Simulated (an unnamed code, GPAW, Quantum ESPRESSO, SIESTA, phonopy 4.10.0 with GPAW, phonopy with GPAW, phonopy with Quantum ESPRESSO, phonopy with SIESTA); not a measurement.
# NbTe2 (P-6m2): modes at Γ in several programs, part 2 of 2

Aim: the zone-centre modes of NbTe2 (P-6m2) from the forces on displaced atoms, in more than one program.

unnamed code; DFT LDA, scalar-relativistic, plane waves, PAW (first level; the others are named where they enter).

So far, highest optical zone-centre mode (no LO-TO term) (cm⁻¹): step 5 (reference phonons by linear response, LDA) 254; step 8 (force constants by phonopy, Quantum ESPRESSO LDA) 258; step 12 (from forces to phonons, SIESTA LDA DZP (own cell)) 278.

**14. Relaxing the atoms, GPAW LDA szp(dzp)**

The cell is kept, and the atoms are brought to rest at this level, so that the force constants belong to its own geometry. Atomic orbitals (szp(dzp)) on a grid make a smaller and less complete basis than plane waves.

This step: DFT LDA, scalar-relativistic, numerical atomic orbitals (szp(dzp)), GPAW PAW setups (GPAW 26.7.0).

File relax.py:

```python
import os
import numpy as np
from ase.io import read, write
from gpaw import GPAW, FermiDirac
from ase.constraints import FixSymmetry
from ase.optimize import BFGS

def calculator(label):
    return GPAW(mode='lcao', basis='szp(dzp)', h=0.2, xc='LDA', kpts={'size': (12, 12, 1), 'gamma': True},
                occupations=FermiDirac(0.1), convergence={'density': 1e-7}, maxiter=200, txt=label + '.txt')

atoms = read('POSCAR')
atoms.set_constraint(FixSymmetry(atoms, symprec=1e-3))
atoms.calc = calculator('relax')
opt = BFGS(atoms, trajectory='relax.traj')
if not opt.run(fmax=0.002, steps=80):
    raise RuntimeError('relaxation not converged')
print('cell', atoms.cell.cellpar().round(4), 'volume per atom', round(atoms.get_volume() / len(atoms), 4))
```

File POSCAR:

```
Nb Te
 1.0000000000000000
     3.5909998550796622   -0.0000000000288890    0.0000000000000000
    -1.7954999275148122    3.1098970994996695    0.0000000000000000
     0.0000000000000000    0.0000000000000000   31.0000000000000000
 Nb  Te 
   1   2
Direct
  0.3333333333333334  0.6666666666666667  0.3225806451666667
  0.6666666666666664  0.3333333333333332  0.3817425463332977
  0.6666666666666664  0.3333333333333332  0.2634187440000355
```

Run with:

```bash
$ mpirun -n 2 gpaw python relax.py
```

The steps of the relaxation:

| step | energy less that of the first step (eV) | largest force (eV/Å) |
| --- | --- | --- |
| 1 | 0.0000 | 0.3700 |
| 2 | -0.0035 | 0.2981 |
| 3 | -0.0105 | 0.0261 |
| 4 | -0.0105 | 0.0012 |

The atoms that moved most (Å):

| atom | dx | dy | dz | length |
| --- | --- | --- | --- | --- |
| Te2 | 0.000 | 0.000 | 0.029 | 0.029 |
| Te3 | 0.000 | 0.000 | -0.029 | 0.029 |

The relaxed structure:

```
Nb Te
1.0
     3.59100    0.00000    0.00000
    -1.79550    3.10990    0.00000
     0.00000    0.00000   31.00000
Nb Te
1 2
Direct
  0.33333 0.66667 0.32258
  0.66667 0.33333 0.38269
  0.66667 0.33333 0.26247
```

Numbers from this step:

* area per atom: 3.723 Å²

The free energy falls by 3.5 meV an atom, and the optimiser's largest gradient ends at 0.001 eV/Å.

**15. Forces on displaced atoms, GPAW LDA szp(dzp)**

File forces.py:

```python
import os
import numpy as np
from ase.io import read, write
from gpaw import GPAW, FermiDirac
from glob import glob
from ase.parallel import parprint, world

def calculator(label):
    return GPAW(mode='lcao', basis='szp(dzp)', h=0.2, xc='LDA', kpts={'size': (12, 12, 1), 'gamma': True},
                occupations=FermiDirac(0.1), convergence={'density': 1e-7}, maxiter=200, txt=label + '.txt')

forces = []
for name in sorted(glob('POSCAR-*')):
    atoms = read(name, format='vasp')
    atoms.calc = calculator(name.replace('POSCAR', 'disp'))
    forces.append(atoms.get_forces())
    parprint(name, 'energy', round(atoms.get_potential_energy(), 6), 'eV  largest force', round(float(abs(forces[-1]).max()), 5), 'eV/A', flush=True)
if world.rank == 0:
    np.save('forces.npy', np.array(forces))
```

File POSCAR:

```
Nb Te
 1.0000000000000000
     3.5909998778370382    0.0000000000000000    0.0000000000000000
    -1.7954999139185188    3.1098971336274466    0.0000000000000000
     0.0000000000000000    0.0000000000000000   31.0000000000000000
 Nb  Te 
   1   2
Direct
  0.3333333333333333  0.6666666666666666  0.3225806000000000
  0.6666666666666666  0.3333333333333333  0.3826878500000000
  0.6666666666666666  0.3333333333333333  0.2624733500000000
```

File displace.py:

```python
import phonopy
from phonopy.interface.calculator import read_crystal_structure, write_supercells_with_displacements

cell, info = read_crystal_structure('POSCAR', interface_mode='vasp')
ph = phonopy.Phonopy(cell, supercell_matrix=[1, 1, 1], primitive_matrix='P')
ph.generate_displacements(distance=0.03)
write_supercells_with_displacements('vasp', ph.supercell, ph.supercells_with_displacements)
ph.save('phonopy_disp.yaml')
print(len(ph.supercells_with_displacements), 'displaced supercells of', len(ph.supercell), 'atoms')
```

Run with:

```bash
$ python displace.py
$ mpirun -n 2 gpaw python forces.py
```

The largest force components lie between 0.29 and 0.52 eV/Å.

**16. Force constants by phonopy, GPAW LDA szp(dzp)**

File phonons.py:

```python
import numpy as np
import phonopy

ph = phonopy.load('phonopy_disp.yaml', produce_fc=False, is_nac=False)
f = np.load('forces.npy')
ph.forces = f - f.mean(axis=1, keepdims=True)
ph.produce_force_constants()
ph.symmetrize_force_constants()
ph.run_qpoints([[0, 0, 0]])
print('THz', np.round(ph.qpoints.frequencies[0], 3))
ph.set_irreps([0, 0, 0], degeneracy_tolerance=0.05)
ph.show_irreps()
```

Run with:

```bash
$ python phonons.py
```

Numbers from this step:

| Property | Result |
| --- | --- |
| highest optical zone-centre mode (no LO-TO term) | 262.0 cm⁻¹ |
| lowest optical zone-centre mode | 105.5 cm⁻¹ |

No LO-TO term; unit eigenvectors of the mass-weighted matrix. The modes at Γ (shares of kinetic energy by element, %):

| mode | frequency (cm⁻¹) | Nb % | Te % |
| --- | --- | --- | --- |
| 1 | 0.0 | 27 | 73 |
| 2 | 0.0 | 27 | 73 |
| 3 | 0.0 | 27 | 73 |
| 4 | 105.5 | 0 | 100 |
| 5 | 105.5 | 0 | 100 |
| 6 | 157.9 | 0 | 100 |
| 7 | 198.9 | 73 | 27 |
| 8 | 198.9 | 73 | 27 |
| 9 | 262.0 | 73 | 27 |

The highest optical mode goes from 254 cm⁻¹ in the first level to 262 cm⁻¹ in the same cell.

**17. Side by side: unnamed-code LDA and GPAW LDA szp(dzp)**

Worked out from the results:

```yaml
root_mean_square_difference: 7.47 cm⁻¹
largest_difference: 11.52 cm⁻¹
```

Mode numbers are those of the first run; the acoustic modes at Γ are left out. Frequencies side by side, by row:

| q (reciprocal lattice) | mode | unnamed-code LDA (cm⁻¹) | GPAW LDA szp(dzp) (cm⁻¹) |
| --- | --- | --- | --- |
| 0 0 0 | 4 | 93.97 | 105.5 |
| 0 0 0 | 5 | 93.97 | 105.5 |
| 0 0 0 | 6 | 157.5 | 157.9 |
| 0 0 0 | 7 | 197 | 198.9 |
| 0 0 0 | 8 | 197 | 198.9 |
| 0 0 0 | 9 | 254.2 | 262 |

The largest difference on the solved modes is 11.5 cm⁻¹, 4.5 % of the first level's highest frequency, between 94 and 105 cm⁻¹ as paired by rank.

**18. The ladder**

Results are set side by side.

Optical modes at the zone centre, no LO-TO term. Levels:

| level | volume (Å³/atom) | highest (cm⁻¹) | median (cm⁻¹) | lowest optical (cm⁻¹) | imaginary modes | CPU time (s) |
| --- | --- | --- | --- | --- | --- | --- |
| unnamed-code LDA | 115.4 | 254.2 | 177.2 | 94 | 0 | 424.2 |
| Quantum ESPRESSO LDA GBRV ultrasoft 40 | 115.4 | 257.6 | 176.9 | 94.1 | 0 | – |
| SIESTA LDA DZP (own cell) | 110.1 | 277.8 | 161.1 | 98.3 | 0 | – |
| GPAW LDA szp(dzp) | 115.4 | 262 | 178.4 | 105.5 | 0 | – |

The highest mode spans 254.2 to 277.8 cm⁻¹ over the rows.

**19. Outcome**

* space group after relaxation: P-6m2
* area per atom: 3.72 Å²
* highest and lowest optical mode, unnamed-code LDA: 254 and 94 cm⁻¹
* highest and lowest optical mode, Quantum ESPRESSO LDA GBRV ultrasoft 40: 258 and 94 cm⁻¹
* highest and lowest optical mode, SIESTA LDA DZP (own cell): 278 and 98 cm⁻¹
* highest and lowest optical mode, GPAW LDA szp(dzp): 262 and 106 cm⁻¹
* highest optical zone-centre mode (no LO-TO term) (first level): 254.2 cm⁻¹

With unnamed-code LDA the optical modes of NbTe2 at the zone centre run from 94 to 254 cm⁻¹, so it is stable at Γ. In the first level's cell, Quantum ESPRESSO LDA GBRV ultrasoft 40 misses unnamed-code LDA by 0.57 %, and GPAW LDA szp(dzp), the farthest, misses it by 2.9 % of its highest frequency (root mean square). Each in its own relaxed cell, SIESTA LDA DZP misses unnamed-code LDA by 8.0 % of its highest frequency (root mean square). Of the further levels Quantum ESPRESSO LDA GBRV ultrasoft 40 and GPAW LDA szp(dzp) stand closest, 2.7 % apart by the same measure. Where modes are paired by rank, a crossing of modes can hide larger changes than these shares show. No row of the table has an imaginary mode at the zone centre; other wavevectors were not solved. These are harmonic frequencies at zero temperature: anharmonic shifts and linewidths and thermal expansion are left out. Spin-orbit coupling is left out, which can matter for the heavy elements here. The sheet is repeated along c with vacuum between and no cut of the Coulomb interaction. In a metal the frequencies hang on the k mesh and the smearing, most of all near Kohn anomalies. The runs are without spin polarisation, although the cell has an odd electron count or an open d or f shell, so a magnetic state was not tested. The sheet was typed on a prototype. The electrons are smeared by 0.1 eV in the forces, which acts like an electron temperature; in a metal or semimetal, modes can move by several per cent with it and with the k mesh.

[Host names and launcher messages were left out of these logs when they were recorded.]

[Logs are printed without paths, hosts, clocks, repeated set-up lines and the standing remarks that a program may print on its own settings, such as how far it seeks lower states.]

[Hosts, paths, dates, database ids (printed as entryN), source tags and the programs' standing remarks are cut or masked in the printed files.]

[This study's Quantum ESPRESSO runs used version 7.5.]
